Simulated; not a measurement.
## Si (6H polytype, cell built by hand): band edges, effective masses and transport

How do electrons and holes move in Si (6H polytype, cell built by hand)? Find the band edges, their curvature and the transport coefficients against doping.

Main program and level: unnamed code; DFT r2SCAN, scalar-relativistic, plane waves, PAW; PAW set soft_1.

This is not the structure that Si takes at ambient pressure and room temperature (diamond type); it is a model or a phase of other conditions.

### 1. Set-up

It takes space group P6_3/mmc (No. 194, hexagonal). The conventional cell has a = 3.840 Å, b = 3.840 Å, c = 18.812 Å, α = 90.00°, β = 90.00°, γ = 120.00°. Nearest to Si lie 4 Si at 2.35 Å. Si has 4 Si at 2.35 Å nearest. Si has 4 Si at 2.35 Å nearest.

### 2. A first look on a coarse mesh

A coarse mesh with broad smearing shows cheaply whether there is a gap and how far the cell is from rest. The later settings follow from it.

File input.yaml:

```yaml
crystal:
  lattice:
    - [3.84, 0.0, 0.0]
    - [-1.92, 3.325538, 0.0]
    - [0.0, 0.0, 18.812081]
  atoms:
    - { symbol: Si, position: [0.0, 0.0, 0.6875] }
    - { symbol: Si, position: [0.333333, 0.666667, 0.854167] }
    - { symbol: Si, position: [0.666667, 0.333333, 0.020833] }
    - { symbol: Si, position: [0.0, 0.0, 0.1875] }
    - { symbol: Si, position: [0.666667, 0.333333, 0.354167] }
    - { symbol: Si, position: [0.333333, 0.666667, 0.520833] }
    - { symbol: Si, position: [0.0, 0.0, 0.8125] }
    - { symbol: Si, position: [0.333333, 0.666667, 0.979167] }
    - { symbol: Si, position: [0.666667, 0.333333, 0.145833] }
    - { symbol: Si, position: [0.0, 0.0, 0.3125] }
    - { symbol: Si, position: [0.666667, 0.333333, 0.479167] }
    - { symbol: Si, position: [0.333333, 0.666667, 0.645833] }
kpoints:
  mp_grid: { grid: [6, 6, 1] }
hamiltonian:
  xc: r2scan
  pseudopotentials: { kind: paw, paw: { folder: soft_1 } }
scf:
  occupations: { method: gaussian, width: 0.1 }
output:
  forces: true
  stress: true
  eigenvalues: true
```

Run with:

```console
$ dft run input.yaml --threads 4 --pin off --max-ram 10240MiB --backend cpu --events-out ev --progress --plain --runs-dir out
```

Numbers of over 12 decimals in the logs are rounded to 6 here.

Log:

```text
Warning: the atoms were moved onto the symmetric positions of the space group found under crystal.symmetry.tolerance 1.0e-5 (fractional; no operation is sought that the atoms, as they stand in a round, miss by more than twice it, and no atom is moved by as much as it), and the run uses the moved positions. Before a round's move an operation carried an atom to 3.84e-6 Å from where it should land, the largest such dist [...]
Engine: dft, x86_64-unknown-linux-gnu
Pseudopotentials: kind: paw
Pseudopotential: Si, paw, valence charge 4, recommended cutoff 500 eV (meta_gga), soft_1/Si.paw
Functional definition: r2SCAN
  parameter k0 = 0.174
  parameter k1 = 0.065
  parameter a1 = 4.9479
  exchange = r2scan_x(k0 = k0, k1 = k1, a1 = a1)
  correlation = r2scan_c
Crystal: 12 atoms, lattice volume = 240.232 Å³
Basis set: ecut = 500 eV, 5967 PW (Γ), exchange–correlation on 120×120×576 points (64 copies of the dense FFT grid, shifted against one another)
Bands: 36, of which v1, the nominal top of the filled ones, is band 24 counted from 1 (23 counted from 0)
Symmetry: 24 space group operations
Space group: P63/mmc (ITA 194), of the structure as read, at distance tolerance 6.2e-5 Å
k-points: 7 of 36
Non-local potential: Si, projectors of the file, l = 0: 2, l = 1: 2, l = 2: 1
PAW form: soft (Blöchl's): semilocal exchange-correlation on the pseudo side does not see the compensation charge
PAW frozen core: Si, regenerated for the run's functional (the file was generated under x = pbe(κ = 0.804, μ = 0.219515), c = pbe(β = 0.066725))
PAW one-centre angular grid: Si, 302 points (default); XC on 160 Gauss nodes
Initial density: superposition of atomic densities (chi_scale 0.1, normalization cell)
Initial wavefunctions: pseudopotential atomic-orbital guess
Functional: x = r2scan, c = r2scan; τ floored in thin density (d = 2e-4 eV/Å³)
SCF iter   1: F=—  HF=-7668.564402 eV  |F-HF|=—  |Δ(HF+E_count)|=         —  Δρ=4.63e-2  dr2=4.46e0  dr2_τ=8.14e-2  ethr=3.10e-3  ⟨swp⟩=8.1  Hψ=1550  notcnv=0
preconditioner: auto → Resta (q_TF=auto, 2.086 Å⁻¹)  ε∞=4.8  [insulator: Δε(μ)=0.926 eV  Ē_g=8.538 eV  σ=0.100 eV  W_gap=1.00  n_scr=42 (ndim 8)  ℏωp=16.6 eV  f_vac=0.000  D(μ)=0.00/eV (n_scr^D=0)  ε∞_Penn≈4.8]
SCF iter   2: F=—  HF=-7668.584122 eV  |F-HF|=—  |Δ(HF+E_count)|=   1.97e-2  Δρ=2.78e-2  dr2=1.66e0  dr2_τ=4.16e-3  ethr=3.10e-3  ⟨swp⟩=2.0  Hψ=358  notcnv=0  defer=34
SCF iter   3: F=—  HF=-7668.675126 eV  |F-HF|=—  |Δ(HF+E_count)|=   9.10e-2  Δρ=2.08e-3  dr2=1.50e-2  dr2_τ=9.46e-5  ethr=3.10e-3  ⟨swp⟩=3.4  Hψ=409  notcnv=0  defer=13
automatic band count: iteration 3 solves 33 bands in place of 36: the levels show a gap, and the empty bands left out lie too high to hold charge; the band table lists the bands solved (type scf.n_extra_bands for more)
SCF iter   4: F=—  HF=-7668.679605 eV  |F-HF|=—  |Δ(HF+E_count)|=   4.48e-3  Δρ=5.96e-4  dr2=6.33e-4  dr2_τ=1.74e-5  ethr=3.13e-5  ⟨swp⟩=2.4  Hψ=391  notcnv=0  defer=13
SCF iter   5: F=—  HF=-7668.680138 eV  |F-HF|=—  |Δ(HF+E_count)|=   5.32e-4  Δρ=6.99e-5  dr2=1.29e-5  dr2_τ=1.12e-7  ethr=1.32e-6  ⟨swp⟩=2.3  Hψ=388  notcnv=0  defer=13
SCF iter   6: F=—  HF=-7668.680074 eV  |F-HF|=—  |Δ(HF+E_count)|=   6.33e-5  Δρ=1.26e-5  dr2=1.01e-6  dr2_τ=8.36e-9  ethr=2.68e-8  ⟨swp⟩=2.9  Hψ=418  notcnv=0  defer=13
SCF iter   7: F=—  HF=-7668.680074 eV  |F-HF|=—  |Δ(HF+E_count)|=   6.45e-8  Δρ=4.04e-6  dr2=1.14e-7  dr2_τ=7.36e-10  ethr=2.08e-10  ⟨swp⟩=13.1  Hψ=1275  notcnv=0
SCF iter   8: F=-7668.680074 eV  HF=-7668.680074 eV  |F-HF|=5.66e-10  |Δ(HF+E_count)|=   1.14e-8  Δρ=8.68e-7  dr2=2.36e-9  dr2_τ=1.31e-11  ethr=2.08e-10  ⟨swp⟩=4.6  Hψ=740  notcnv=0
SCF 1 converged in 8 iterations: F = -7668.680074 eV  dr2 = 2.36e-9
  greatest PAW one-centre occupation: 0.628 electrons in one spin orbital (limit 2), on the Si atom at site 9 (counted from 0), in its partial waves of l = 0
SCF converged after 8 iterations
Free energy (F): -7668.680074 eV
Harris-Foulkes:  -7668.680074 eV  (|F-HF|=5.66e-10)
Internal energy: -7668.680074 eV  (E = F + TS)
E sigma→0 (E₀):  -7668.680074 eV
Fermi energy:    6.602896 eV
--- Per-component energies (eV) ---
  E_band       = 40.800092
  E_kinetic    = 489.422425
  E_local      = -289.368829  (includes V_loc(G=0)·N_el)
  E_nonlocal   = 265.791738
  E_hartree    = 90.130460
  E_xc         = -632.400485
  E_vxc        = -609.426664  (∫ρ·V_xc dr)
  E_paw        = -6220.786372  (= ΣΔE_a)
  E_vpaw       = -19.482597  (= ΣTr[D̂ρ^β])
  E_aug_tail   = 0.000170  (compensation charges beyond the density's cutoff)
  E_vtau       = 23.603014  (kinetic-family band-sum trace: ∫τ·v_τ [+ j·A + Jᵃ·Aᵃ] dr)
  E_ewald      = -1370.551986
  E_core_change = -0.917197  (= ΣΔE_core)
  E_smearing   = -0.000000  (= −TS)
  E_closure    = 0.000000  (closes the sum)
  Σ components = -7668.680074   (vs F -7668.680074, Δ=0.00e0)
--- Forces (eV/Å), atoms counted from 1 ---
  atom   1  Si     0.00000000     0.00000000    -0.14804703
  atom   2  Si    -0.00000000     0.00000000     0.06615195
  atom   3  Si     0.00000000     0.00000000     0.00503345
  atom   4  Si     0.00000000     0.00000000    -0.14804703
  atom   5  Si     0.00000000    -0.00000000     0.06615195
  atom   6  Si     0.00000000    -0.00000000     0.00503345
  atom   7  Si    -0.00000000     0.00000000     0.14804703
  atom   8  Si     0.00000000    -0.00000000    -0.00503345
  atom   9  Si     0.00000000     0.00000000    -0.06615195
  atom  10  Si     0.00000000     0.00000000     0.14804703
  atom  11  Si     0.00000000     0.00000000    -0.00503345
  atom  12  Si     0.00000000     0.00000000    -0.06615195
  max |Σ_I F_I| component: 3.70e-17 eV/Å
--- Stress (GPa, compression-positive) ---
        0.508982       0.000000       0.000000
        0.000000       0.508982       0.000000
        0.000000       0.000000       1.085320
  P = ⅓ Tr σ = 0.7011 GPa (7.011 kbar)
--- Band table (eV; the first three rows and the last of 7) ---
  k-point 0: bands = [... 20 lower, 5.7782, 6.1312, 6.2295, 6.2295, 7.8724, 8.0302, 8.3109, 8.7394, ... 5 higher]
  k-point 1: bands = [... 20 lower, 5.2218, 5.2689, 5.6520, 5.8122, 7.9832, 8.2497, 8.4304, 8.9978, ... 5 higher]
  k-point 2: bands = [... 20 lower, 4.5352, 4.5467, 4.8593, 5.1448, 7.0830, 7.5237, 7.6044, 8.1743, ... 5 higher]
  k-point 6: bands = [... 20 lower, 3.2365, 3.9024, 4.0167, 4.0167, 7.8918, 7.8918, 7.9511, 9.7882, ... 5 higher]
```

Wall time 16 s (4 threads of Intel Xeon at 2.50GHz (Skylake/Cascade Lake), shared host); peak memory 1.1 GiB; 25 s of CPU time.

A gap read on the k-mesh alone can miss the band edges.

This step gave:

```
free energy                         : -7668.6801 eV
pressure                            : 0.7011 GPa
energy per atom                     : -639.0567 eV
volume per atom                     : 20.02 Å³/atom
VBM k                               : 0, 0, 0
CBM k                               : 0, -0.5, 0
gap on the ground-state mesh        : 0.7519 eV
direct gap on the ground-state mesh : 1.643 eV
```

Force by atom:

| atom | x (eV/Å) | y (eV/Å) | z (eV/Å) | size |
| --- | --- | --- | --- | --- |
| Si1 | 0.000 | 0.000 | -0.148 | 0.148 |
| Si2 | 0.000 | 0.000 | 0.066 | 0.066 |
| Si3 | 0.000 | 0.000 | 0.005 | 0.005 |
| Si4 | 0.000 | 0.000 | -0.148 | 0.148 |
| Si5 | 0.000 | 0.000 | 0.066 | 0.066 |
| Si6 | 0.000 | 0.000 | 0.005 | 0.005 |
| Si7 | 0.000 | 0.000 | 0.148 | 0.148 |
| Si8 | 0.000 | 0.000 | -0.005 | 0.005 |
| Si9 | 0.000 | 0.000 | -0.066 | 0.066 |
| Si10 | 0.000 | 0.000 | 0.148 | 0.148 |
| Si11 | 0.000 | 0.000 | -0.005 | 0.005 |
| Si12 | 0.000 | 0.000 | -0.066 | 0.066 |

The cell starts near rest (0.7 GPa), and the mesh shows a gap of 0.75 eV.

(Continued in part 2 of 4.)

[Launcher and loader lines and one remark on files are left out of these logs.]

[Logs are printed without paths, hosts, clocks, repeated set-up lines and the standing remarks that a program may print on its own settings, such as how far it seeks lower states.]

[Hosts, paths, dates, database ids (printed as entryN), source tags and the programs' standing remarks are cut or masked in the printed files.]
